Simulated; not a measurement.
# Photoemission of Si(111) with OH on 25 % of the top atoms and H on the rest, oxygen in 3 back bonds

What would XPS and angle-resolved spectra of Si(111) with OH on 25 % of the top atoms and H on the rest, oxygen in 3 back bonds look like?

Main program and level: unnamed code; DFT, PBE, plane-wave PAW, default files, scalar-relativistic.

## Step 1: The structure

The cell holds 36 atoms: 8 H, 4 O and 24 Si. Cell: a = 7.679 Å, b = 7.679 Å, c = 25.534 Å, α = 90.0°, β = 90.0°, γ = 60.0°. It derives from Si. How the cell was made: terminated face; group: OH; share of top atoms: 0.25; rest: H; oxygen in back bonds: 3; lower face: H. Regions: ad, 8 atoms (4 O and 4 H); L1, 4 atoms (4 Si); L2, 4 atoms (4 Si); L3, 4 atoms (4 Si); mid, 4 atoms (4 Si); rest, 12 atoms (8 Si and 4 H). Vacuum lies along c.

## Step 2: Bands by layer

This is the main run. States are solved along the surface zone's path and weighed by where they lie along the normal, since photoemission sees the top layers. The cell holds 4 small cells, so the bands are unfolded.

The input, input.yaml:

```yaml
crystal:
  lattice:
    - [7.6791796437, 0.0, 0.0]
    - [3.8395898218, 6.6503646517, 0.0]
    - [0.0, 0.0, 25.5337769138]
  atoms:
    - { symbol: H, position: [0.1194331196, -0.0142608564, 0.7273711866] }
    - { symbol: O, position: [0.0002662258, 0.00508521, 0.7093027801] }
    - { symbol: H, position: [0.4557239809, 0.0013738489, 0.6650189285] }
    - { symbol: H, position: [0.0044607705, 0.5283459807, 0.665446504] }
    - { symbol: H, position: [0.5391745401, 0.4589003126, 0.6651062857] }
    - { symbol: Si, position: [0.0050792537, -0.0030533516, 0.6455791148] }
    - { symbol: O, position: [1.0372066879, 0.1677535523, 0.6168173755] }
    - { symbol: O, position: [0.7944689612, 1.0263900683, 0.6233255986] }
    - { symbol: O, position: [0.1796203974, 0.7878790813, 0.6201656336] }
    - { symbol: Si, position: [0.4475142412, 0.0015141192, 0.6060570663] }
    - { symbol: Si, position: [0.0058792661, 0.5448973291, 0.6067568669] }
    - { symbol: Si, position: [0.5518823437, 0.4416283636, 0.6063871448] }
    - { symbol: Si, position: [0.8674658811, 0.3545717589, 0.5778827382] }
    - { symbol: Si, position: [0.3346359643, 0.3305219182, 0.5757355814] }
    - { symbol: Si, position: [0.7790242279, 0.8645457712, 0.580517469] }
    - { symbol: Si, position: [0.3601117639, 0.7718328159, 0.5784968818] }
    - { symbol: Si, position: [0.8460717948, 0.3302926885, 0.4856997098] }
    - { symbol: Si, position: [0.3335682435, 0.3327775839, 0.484075307] }
    - { symbol: Si, position: [0.8248180982, 0.8473781428, 0.4873899978] }
    - { symbol: Si, position: [0.3295241313, 0.8231729234, 0.4862200063] }
    - { symbol: Si, position: [0.1752329297, 0.1573571016, 0.453945831] }
    - { symbol: Si, position: [0.6673409751, 0.1746678762, 0.4539958884] }
    - { symbol: Si, position: [0.157534811, 0.6667673538, 0.4540297855] }
    - { symbol: Si, position: [0.6669962895, 0.6680557931, 0.4559695101] }
    - { symbol: Si, position: [0.166666667, 0.166666667, 0.36202059] }
    - { symbol: Si, position: [0.666666667, 0.166666667, 0.36202059] }
    - { symbol: Si, position: [0.166666667, 0.666666667, 0.36202059] }
    - { symbol: Si, position: [0.666666667, 0.666666667, 0.36202059] }
    - { symbol: Si, position: [0.0, 0.0, 0.331325837] }
    - { symbol: Si, position: [0.5, 0.0, 0.331325837] }
    - { symbol: Si, position: [0.0, 0.5, 0.331325837] }
    - { symbol: Si, position: [0.5, 0.5, 0.331325837] }
    - { symbol: H, position: [0.0, 0.0, 0.274146673] }
    - { symbol: H, position: [0.5, 0.0, 0.274146673] }
    - { symbol: H, position: [0.0, 0.5, 0.274146673] }
    - { symbol: H, position: [0.5, 0.5, 0.274146673] }
kpoints:
  mp_grid: { grid: [3, 3, 1] }
scf:
  occupations: { method: fermi_dirac, width: 0.02 }
  n_extra_bands: 38
hamiltonian:
  xc: pbe
  pseudopotentials: { kind: paw }
output:
  forces: true
  write_potential: true
  volumetric_format: []
  dos:
    projected:
      site_lists:
        adsorbate: [1, 0, 6, 7, 8, 2, 3, 4]
        layer_1: [5, 9, 10, 11]
        layer_2: [12, 13, 14, 15]
        layer_3: [16, 17, 18, 19]
        middle: [20, 21, 22, 23]
        other_layers: [24, 25, 26, 27, 28, 29, 30, 31, 32, 33, 34, 35]
    de: 0.05
    e_range: [-30, 12]
    method: { smearing: { sigma: 0.12, scheme: gaussian } }
  eigenstates:
    kpoints:
      - [0.33333333, -0.33333333, 0.0]
      - [0.25, -0.375, 0.0]
      - [0.16666667, -0.41666667, 0.0]
      - [0.08333333, -0.45833333, 0.0]
      - [0.0, 0.5, 0.0]
      - [-0.08333333, 0.45833333, 0.0]
      # [... 29 more points ...]
      - [0.25, 0.5, 0.0]
      - [0.29166667, -0.41666667, 0.0]
    e_range: [-8.0, 6.0]
    unfold:
      supercell_matrix: [[2, 0, 0], [0, 2, 0], [0, 0, 1]]
      layers:
        axis: 3
        edges: [0.117491, 0.380886, 0.385174, 0.611686, 0.611786, 0.884024]
efield:
  axis: 3
  dipole_correction: true
```

Run with:

```
> dft run input.yaml --threads 4 --pin off --max-ram 11264MiB --backend cpu --events-out ev --progress --plain --runs-dir out
```

Numbers of over 12 decimals in the logs are rounded to 6 here.

Log:

```text
scf.n_extra_bands = 38 over 64 filled bands (N_el = 128.0): the run solves 102 bands
Engine: dft, aarch64-unknown-linux-gnu
Pseudopotentials: kind: paw
Pseudopotential: H, paw, valence charge 1, recommended cutoff 420 eV (normal), H.paw
Pseudopotential: O, paw, valence charge 6, recommended cutoff 420 eV (normal), O.paw
Pseudopotential: Si, paw, valence charge 4, recommended cutoff 420 eV (normal), Si.paw
Functional definition: PBE
  parameter kappa = 0.804
  parameter beta = 0.066725
  exchange = pbe_x(kappa = kappa, mu = beta*pi^2/3)
  correlation = pbe_c(beta = beta)
Crystal: 36 atoms, lattice volume = 1303.993 Å³
Basis set: ecut = 420 eV, 25435 PW (Γ), exchange–correlation on 108×108×360 points (8 copies of the dense FFT grid, shifted against one another)
Bands: 102, of which v1, the nominal top of the filled ones, is band 64 counted from 1 (63 counted from 0)
Symmetry: 1 space group operations
Space group: P1 (ITA 1), of the structure as read, at distance tolerance 1.1e-4 Å
k-points: 5 of 9 (time reversal used)
Non-local potential: H, projectors of the file, l = 0: 2, l = 1: 1
Non-local potential: O, projectors of the file, l = 0: 2, l = 1: 2, l = 2: 1
Non-local potential: Si, projectors of the file, l = 0: 2, l = 1: 2, l = 2: 2
PAW form: soft (Blöchl's): semilocal exchange-correlation on the pseudo side does not see the compensation charge
PAW one-centre angular grid: H, 110 points (default); XC on 64 Gauss nodes
PAW one-centre angular grid: O, 110 points (default); XC on 64 Gauss nodes
PAW one-centre angular grid: Si, 110 points (default); XC on 64 Gauss nodes
Initial density: superposition of atomic densities (neutral atoms: chi_scale 0, normalization atom), corrected by the library's trained network
Initial wavefunctions: pseudopotential atomic-orbital guess
Functional: x = pbe(κ = 0.804, μ = 0.219515), c = pbe(β = 0.066725)
SCF iter   1: F=—  HF=-17657.758258 eV  |F-HF|=—  |Δ(HF+E_count)|=         —  Δρ=2.10e-3  dr2=3.50e-1  ethr=1.77e-3  p=-0.058 e·Å  D=-8.08e-3 V/Å  ΔV_dip=0.21 eV  dr2_dipole=1.07e-2  V_vac-E_F(+/−)=4.04/3.83 eV  ⟨swp⟩=8.4  Hψ=2879  notcnv=0  defer=59
efield: sawtooth ramp at fractional position 0.9508 (placed from the atoms, in the widest stretch of the axis that holds none; the zero of the levels goes with the place), width 0.1000; the density the first Hamiltonian is built on has a dipole p = -0.058 e·Å; the dipole correction subtracts the counter field D = -8.08e-3 V/Å, which shifts the + side's vacuum level by +0.21 eV against the − side's; the planar-averaged density in the ramp window peaks in size at 1.2e-5 e/Å³
preconditioner: auto → Resta (q_TF=auto, 1.853 Å⁻¹)  ε∞=2.6  [insulator: Δε(μ)=1.205 eV  Ē_g=8.793 eV  σ=0.020 eV  W_gap=1.00  n_scr=134 (ndim 8)  ℏωp=11.3 eV  f_vac=0.527  D(μ)=0.00/eV (n_scr^D=0)  ε∞_Penn≈2.6  vacuum switching on, ρ_ref=5.6e-3 e/Å³]
SCF iter   2: F=—  HF=-17657.710843 eV  |F-HF|=—  |Δ(HF+E_count)|=   4.74e-2  Δρ=1.01e-3  dr2=4.58e-2  ethr=2.73e-4  p=0.041 e·Å  D=5.64e-3 V/Å  ΔV_dip=-0.14 eV  dr2_dipole=5.15e-3  V_vac-E_F(+/−)=4.11/4.25 eV  ⟨swp⟩=3.2  Hψ=763  notcnv=0  defer=156
SCF iter   3: F=—  HF=-17657.707309 eV  |F-HF|=—  |Δ(HF+E_count)|=   3.53e-3  Δρ=5.17e-4  dr2=5.44e-3  ethr=3.58e-5  p=0.008 e·Å  D=1.16e-3 V/Å  ΔV_dip=-0.03 eV  dr2_dipole=1.72e-3  V_vac-E_F(+/−)=4.11/4.14 eV  ⟨swp⟩=2.8  Hψ=551  notcnv=0  defer=156
SCF iter   4: F=—  HF=-17657.708831 eV  |F-HF|=—  |Δ(HF+E_count)|=   1.52e-3  Δρ=2.75e-4  dr2=3.72e-3  ethr=4.25e-6  p=0.046 e·Å  D=6.40e-3 V/Å  ΔV_dip=-0.16 eV  dr2_dipole=8.12e-4  V_vac-E_F(+/−)=4.02/4.19 eV  ⟨swp⟩=2.2  Hψ=672  notcnv=0  defer=156
SCF iter   5: F=—  HF=-17657.709196 eV  |F-HF|=—  |Δ(HF+E_count)|=   3.65e-4  Δρ=8.98e-5  dr2=1.17e-4  ethr=2.90e-6  p=0.045 e·Å  D=6.19e-3 V/Å  ΔV_dip=-0.16 eV  dr2_dipole=5.55e-7  V_vac-E_F(+/−)=4.03/4.19 eV  ⟨swp⟩=2.0  Hψ=431  notcnv=0  defer=156
SCF iter   6: F=—  HF=-17657.709279 eV  |F-HF|=—  |Δ(HF+E_count)|=   8.23e-5  Δρ=3.86e-5  dr2=1.91e-5  ethr=9.11e-8  p=0.047 e·Å  D=6.54e-3 V/Å  ΔV_dip=-0.17 eV  dr2_dipole=1.24e-8  V_vac-E_F(+/−)=4.02/4.19 eV  ⟨swp⟩=2.0  Hψ=712  notcnv=0  defer=156
SCF iter   7: F=—  HF=-17657.708904 eV  |F-HF|=—  |Δ(HF+E_count)|=   3.74e-4  Δρ=1.42e-5  dr2=2.52e-6  ethr=1.50e-8  p=0.047 e·Å  D=6.56e-3 V/Å  ΔV_dip=-0.17 eV  dr2_dipole=3.51e-8  V_vac-E_F(+/−)=4.02/4.19 eV  ⟨swp⟩=2.0  Hψ=792  notcnv=0  defer=156
SCF iter   8: F=—  HF=-17657.708907 eV  |F-HF|=—  |Δ(HF+E_count)|=   2.83e-6  Δρ=3.58e-6  dr2=1.72e-7  ethr=1.97e-9  p=0.047 e·Å  D=6.57e-3 V/Å  ΔV_dip=-0.17 eV  dr2_dipole=2.54e-9  V_vac-E_F(+/−)=4.02/4.19 eV  ⟨swp⟩=2.0  Hψ=664  notcnv=0  defer=156
SCF iter   9: F=-17657.708908 eV  HF=-17657.708908 eV  |F-HF|=1.15e-8  |Δ(HF+E_count)|=   3.94e-7  Δρ=1.60e-6  dr2=3.09e-8  ethr=7.81e-11  p=0.047 e·Å  D=6.57e-3 V/Å  ΔV_dip=-0.17 eV  dr2_dipole=1.10e-10  V_vac-E_F(+/−)=4.02/4.19 eV  ⟨swp⟩=25.0  Hψ=5528  notcnv=0
SCF 1 converged in 9 iterations: F = -17657.708908 eV  dr2 = 3.09e-8
  greatest PAW one-centre occupation: 0.868 electrons in one spin orbital (limit 2), on the O atom at site 8 (counted from 0), in its partial waves of l = 0
NSCF: frozen V_eff on 37 k-points
efield: sawtooth ramp at fractional position 0.9508 (kept from the solve that this one continues, or follows in the run), width 0.1000; the density the first Hamiltonian is built on has a dipole p = 0.047 e·Å; the dipole correction subtracts the counter field D = 6.57e-3 V/Å, which shifts the + side's vacuum level by -0.17 eV against the − side's; the planar-averaged density in the ramp window peaks in size at 1.1e-6 e/Å³
WARN: The output density's exchange-correlation potential varies sharply where the density is thin. Do not read a vacuum level from v_tot or v_xc, or from such a field of the output density. On a cell that repeats whose density bears no net charge and no dipole along the vacuum's axis use v_es (v_loc + v_h of the components); under efield.dipole_correction with no amplitude use v_es + v_field, which holds any externa [...]
SCF converged after 9 iterations
Free energy (F): -17657.708908 eV
Harris-Foulkes:  -17657.708908 eV  (|F-HF|=1.15e-8)
Internal energy: -17657.708908 eV  (E = F + TS)
E sigma→0 (E₀):  -17657.708908 eV
Fermi energy:    0.192074 eV
Dipole field:    D = 0.006576 V/Å  (p = 0.047390 e·Å, saw-weighted, corrected)
Work function:   Φ+ = 4.0236 eV   Φ− = 4.1915 eV
Levels:          The Fermi level and band energies are counted from a zero that moves with the ramp; work functions are not
--- Per-component energies (eV) ---
  E_band       = -814.472409
  E_kinetic    = 1801.081231
  E_local      = -43501.488639  (includes V_loc(G=0)·N_el)
  E_nonlocal   = 828.286278
  E_hartree    = 20931.997282
  E_xc         = -1694.108205
  E_vxc        = -1594.200092  (∫ρ·V_xc dr)
  E_paw        = -12947.529800  (= ΣΔE_a)
  E_vpaw       = -212.086203  (= ΣTr[D̂ρ^β])
  E_aug_tail   = 0.000276  (compensation charges beyond the density's cutoff)
  E_efield     = 0.000156  (sawtooth field / dipole correction)
  E_vefield    = -0.064932  (∫n·V_field dr)
  E_ewald      = 16924.052513
  E_smearing   = -0.000000  (= −TS)
  E_closure    = -0.000000  (closes the sum)
  Σ components = -17657.708908   (vs F -17657.708908, Δ=0.00e0)
--- Forces (eV/Å), atoms counted from 1 ---
  atom   1  H     -0.00462133     0.01229682    -0.01172349
  atom   2  O     -0.00920468    -0.00929016     0.00235074
  atom   3  H      0.00480143    -0.00314234     0.00805143
  atom   4  H     -0.00312741     0.00158948    -0.00379281
  atom   5  H      0.00058134    -0.00582861    -0.00667694
  atom   6  Si     0.01296105     0.00201355    -0.01347665
  atom   7  O      0.00418408     0.00177929     0.00719090
  atom   8  O     -0.00561096     0.01277897     0.01267483
  atom   9  O      0.00706677    -0.01907950    -0.00023533
  atom  10  Si    -0.01340609    -0.00510602    -0.00698822
  atom  11  Si     0.00256174     0.00699126    -0.00725145
  atom  12  Si    -0.00314829     0.00964922    -0.00143144
  atom  13  Si    -0.00338115    -0.00820482     0.01285050
  atom  14  Si     0.00097343     0.00431919     0.00264201
  atom  15  Si     0.01904901    -0.00641296     0.00909477
  atom  16  Si    -0.00913878     0.01207587     0.00669218
  atom  17  Si    -0.00320010     0.01463850    -0.00484573
  atom  18  Si     0.00203284     0.00203023     0.00251359
  atom  19  Si    -0.01091949    -0.01263301    -0.00928647
  atom  20  Si     0.00951201    -0.00761552    -0.00200215
  atom  21  Si     0.00221604    -0.00495330     0.00230717
  atom  22  Si    -0.00066340     0.00325404     0.00089390
  atom  23  Si    -0.00270092     0.00152747    -0.00122397
  atom  24  Si     0.00158812     0.00234868    -0.00078248
  atom  25  Si     0.03436668    -0.14721439    -0.17414987
  atom  26  Si     0.09497878     0.06459297    -0.16159389
  atom  27  Si    -0.15390387     0.04381185    -0.15484302
  atom  28  Si     0.02691536     0.03411443     0.17954632
  atom  29  Si     0.00090884     0.00272558     0.80925800
  atom  30  Si    -0.05462079     0.03592497     0.85298345
  atom  31  Si     0.06362363     0.03107932     0.86569358
  atom  32  Si    -0.01173606    -0.06861783     0.89324181
  atom  33  H      0.00023156    -0.00140637    -0.78024803
  atom  34  H      0.03820620    -0.01729480    -0.77771820
  atom  35  H     -0.03877568    -0.02689181    -0.77647081
  atom  36  H      0.00142086     0.04414737    -0.77323601
  max |Σ_I F_I| component: 2.08e-5 eV/Å
--- Band table (eV; the first three rows and the last of 5) ---
  k-point 0: bands = [... 60 lower, -0.8795, -0.8550, -0.4100, -0.4029, 0.7765, 0.9703, 0.9885, 1.0657, ... 34 higher]
  k-point 1: bands = [... 60 lower, -1.3711, -1.3110, -1.1076, -0.7677, 1.0133, 1.3691, 1.6144, 1.7759, ... 34 higher]
  k-point 2: bands = [... 60 lower, -1.3878, -1.3035, -1.1039, -0.7721, 1.0236, 1.3729, 1.6256, 1.7987, ... 34 higher]
  k-point 4: bands = [... 60 lower, -1.6840, -1.3528, -1.3190, -1.1738, 1.6961, 1.8406, 2.0254, 2.2306, ... 34 higher]
```

It took 5.6 min on 4 threads of Arm Neoverse V2, shared host; peak memory 5.3 GiB.

The column dr2 measures how far the density is from self-consistency, as an energy; F and HF (Harris–Foulkes) agree once it is small.

Numbers from this step:

* free energy: -17657.7089 eV
* Fermi energy: 0.1921 eV
* symmetry operations: 1
* gap on the k-mesh: 1.179 eV
* zero of energy: valence-band maximum
* share of occupied states in no projected shell: 0.0124 of the occupied states in the window
* ionisation potential, upper face: 4.619 eV
* upper vacuum level less the lowest empty level (Kohn–Sham affinity): 3.439 eV
* ionisation potential, lower face: 4.786 eV

A(k,E), total over k along the path and E. Zero: valence-band maximum.

Ten even steps from '0' (0.06 eV⁻¹) to '9' (5.35 eV⁻¹), each cell a mean:
```
125655446643334567433333333432
544566666754444685543221223555
223467875575457865433344334322
111233567789999754432222343211
333223345677776543221122235433
333322222235454433334332332233
011110000001221112322333421110
000000000000000000012233200000
000000000000000000000000000000
000000000013442100000000000000
000000012456765332111111100000
111112345566457754443222111111
111122343442113443443333332111
222235434310001233223444443222
334454343100000123322111233333
555534433322222233333333334555
555443332112111112323344444555
322222222222222222333333322223
111122221111111111222110011111
222322222222222222222321111112
332211211111111111221222333333
111221001111111111112222211111
```
Columns: k along the path (Å⁻¹) from 0 to 2.58; rows upwards: E (eV) from -7.11 to 5.56.

A(k,E), top over k along the path and E. Zero: valence-band maximum.

Values in eV⁻¹, 12 rows by 16 columns, each cell a mean:
```
0.41 0.42 0.46 0.58 0.61 0.53 0.48 0.50 0.58 0.62 0.61 0.45 0.39 0.39 0.42 0.41
0.30 0.35 0.43 0.54 0.65 0.63 0.48 0.54 0.69 0.61 0.41 0.34 0.33 0.33 0.31 0.30
0.24 0.21 0.20 0.22 0.29 0.43 0.61 0.54 0.34 0.22 0.19 0.16 0.16 0.19 0.23 0.24
0.08 0.09 0.08 0.08 0.08 0.10 0.12 0.11 0.09 0.10 0.12 0.14 0.15 0.12 0.09 0.08
0.01 0.01 0.01 0.01 0.01 0.02 0.03 0.03 0.02 0.02 0.02 0.03 0.03 0.02 0.01 0.01
0.04 0.05 0.05 0.05 0.07 0.13 0.18 0.16 0.10 0.07 0.06 0.07 0.08 0.07 0.05 0.04
0.19 0.18 0.19 0.22 0.24 0.25 0.24 0.25 0.25 0.22 0.20 0.17 0.16 0.17 0.18 0.19
0.21 0.24 0.22 0.20 0.20 0.16 0.15 0.15 0.17 0.21 0.19 0.16 0.16 0.17 0.21 0.21
0.62 0.55 0.54 0.54 0.53 0.52 0.48 0.49 0.53 0.53 0.55 0.56 0.54 0.56 0.60 0.62
0.56 0.58 0.60 0.60 0.60 0.64 0.69 0.68 0.64 0.64 0.67 0.71 0.74 0.69 0.59 0.56
0.44 0.45 0.47 0.49 0.47 0.41 0.38 0.37 0.39 0.42 0.42 0.39 0.38 0.39 0.43 0.45
0.17 0.19 0.18 0.18 0.22 0.25 0.27 0.27 0.26 0.24 0.20 0.16 0.15 0.16 0.17 0.16
```
Columns: k along the path (Å⁻¹) from 0 to 2.58; rows upwards: E (eV) from -7.11 to 5.56.

A(k,E), middle over k along the path and E. Zero: valence-band maximum.

Ten even steps from '0' (0.04 eV⁻¹) to '9' (2.46 eV⁻¹), each cell a mean:
```
126654334533433455322333333431
444776555642223574333221123554
222469986564335765434444434322
111234678888889865543333454311
444334467899998643332223347544
555444334456566543445433353355
111111100012431124433444542211
000000000000100000123444210000
000000000000000000000000000000
000000000013542100000000000000
000000012467986433211111111000
222233457788679975554333222222
222223455553224555554444443222
333346545411111344345666554433
445554443100000133332222344444
334433333222222233222222234433
444332331111111113322222223444
332223311111111112332222222233
111133111100000011122100000111
223422221222222111122311111122
333211221110001112221233333333
111221111111111111112222222111
```
Columns: k along the path (Å⁻¹) from 0 to 2.58; rows upwards: E (eV) from -7.11 to 5.56.

A(k,E), bottom over k along the path and E. Zero: valence-band maximum.

Values in eV⁻¹, 12 rows by 16 columns, each cell a mean:
```
0.66 0.94 1.27 1.09 1.11 0.69 0.40 0.43 0.99 1.15 0.77 0.53 0.44 0.48 0.82 0.73
0.34 0.51 0.91 1.28 1.18 1.54 1.70 1.73 1.36 0.74 0.53 0.54 0.55 0.58 0.71 0.36
0.46 0.44 0.40 0.50 0.80 1.08 0.95 1.00 0.77 0.49 0.42 0.30 0.26 0.66 0.52 0.46
0.15 0.14 0.11 0.09 0.08 0.12 0.40 0.27 0.23 0.43 0.58 0.72 0.79 0.46 0.19 0.16
0.01 0.02 0.02 0.02 0.03 0.05 0.11 0.08 0.05 0.04 0.09 0.16 0.15 0.04 0.02 0.02
0.02 0.03 0.04 0.06 0.24 0.77 1.32 1.10 0.53 0.26 0.09 0.06 0.05 0.04 0.03 0.02
0.08 0.12 0.20 0.48 0.85 0.90 0.44 0.67 0.89 0.73 0.71 0.60 0.56 0.30 0.11 0.08
0.38 0.43 0.78 0.76 0.69 0.19 0.06 0.07 0.43 0.52 0.42 0.51 0.53 0.72 0.55 0.39
1.16 1.12 0.82 0.67 0.31 0.24 0.23 0.23 0.24 0.52 0.64 0.61 0.62 0.71 1.04 1.15
0.31 0.26 0.19 0.22 0.15 0.15 0.15 0.15 0.15 0.20 0.23 0.20 0.21 0.20 0.23 0.31
0.07 0.21 0.38 0.35 0.36 0.34 0.34 0.34 0.34 0.35 0.36 0.26 0.06 0.06 0.06 0.07
0.39 0.34 0.32 0.22 0.17 0.16 0.16 0.16 0.17 0.20 0.30 0.43 0.51 0.49 0.42 0.39
```
Columns: k along the path (Å⁻¹) from 0 to 2.58; rows upwards: E (eV) from -7.11 to 5.56.

Peaks of A(k,E) at the labelled points: for each region the eleven nearest the zero at most, each over 6 % of that point's highest, less those above the energy where the solved bands run out; weight and spread sum the levels within three half widths or 0.3 eV, so near peaks share levels. Peaks of the spectral function, the first 40 of 132 rows:

```tsv
point	weight on	E (eV)	A (1/eV)	weight near the peak	rms spread of levels (eV)
K	total	-4.24	3.355	1.401	0.108
K	total	-3.76	4.037	2.075	0.174
K	total	-3.46	3.606	2.22	0.178
K	total	-2.9	3.395	1.254	0.098
K	total	-2.32	2.613	1	0.127
K	total	-1.86	1.347	0.437	0.094
K	total	-1.34	1.288	0.405	0.05
K	total	-0.9	1.303	0.52	0.077
K	total	2.24	2.568	1.101	0.111
K	total	2.8	3.111	1.671	0.126
K	total	3.44	1.124	0.286	0.03
K	top	-3.44	0.965	0.422	0.124
K	top	-3.14	0.574	0.431	0.222
K	top	-2.9	0.585	0.258	0.115
K	top	-2.58	0.264	0.069	0.081
K	top	-1.86	0.211	0.062	0.078
K	top	-1.34	0.255	0.094	0.068
K	top	-0.92	0.319	0.117	0.072
K	top	2.24	0.184	0.075	0.119
K	top	2.7	0.429	0.241	0.147
K	top	2.78	0.415	0.223	0.119
K	top	3.46	0.244	0.066	0.031
K	middle	-3.12	1.122	0.844	0.142
K	middle	-2.9	1.927	0.731	0.096
K	middle	-2.32	1.701	0.64	0.12
K	middle	-1.86	0.942	0.308	0.092
K	middle	-1.34	0.944	0.292	0.043
K	middle	-0.9	0.899	0.374	0.077
K	middle	-0.8	0.817	0.374	0.077
K	middle	2.24	1.973	0.83	0.106
K	middle	2.68	1.728	1.019	0.164
K	middle	2.8	1.727	0.963	0.13
K	middle	3.44	0.584	0.149	0.032
K	bottom	-4.72	0.163	0.03	0.048
K	bottom	-4.22	0.647	0.208	0.096
K	bottom	-3.76	2.479	1.099	0.147
K	bottom	-3.46	1.417	1.177	0.185
K	bottom	-2.9	0.867	0.261	0.062
K	bottom	-2.32	0.758	0.263	0.103
K	bottom	-1.88	0.191	0.063	0.104
```

[end of part 1 of 2]

[Logs are printed without paths, hosts, clocks, repeated set-up lines and the standing remarks that a program may print on its own settings, such as how far it seeks lower states.]

[Hosts, paths, dates, database ids (printed as entryN), source tags and the programs' standing remarks are cut or masked in the printed files.]

[Maps of the electrostatic potential energy from the program leave out the sawtooth potential of an applied field or a dipole correction, so their vacuum need not be flat; work functions include it.]
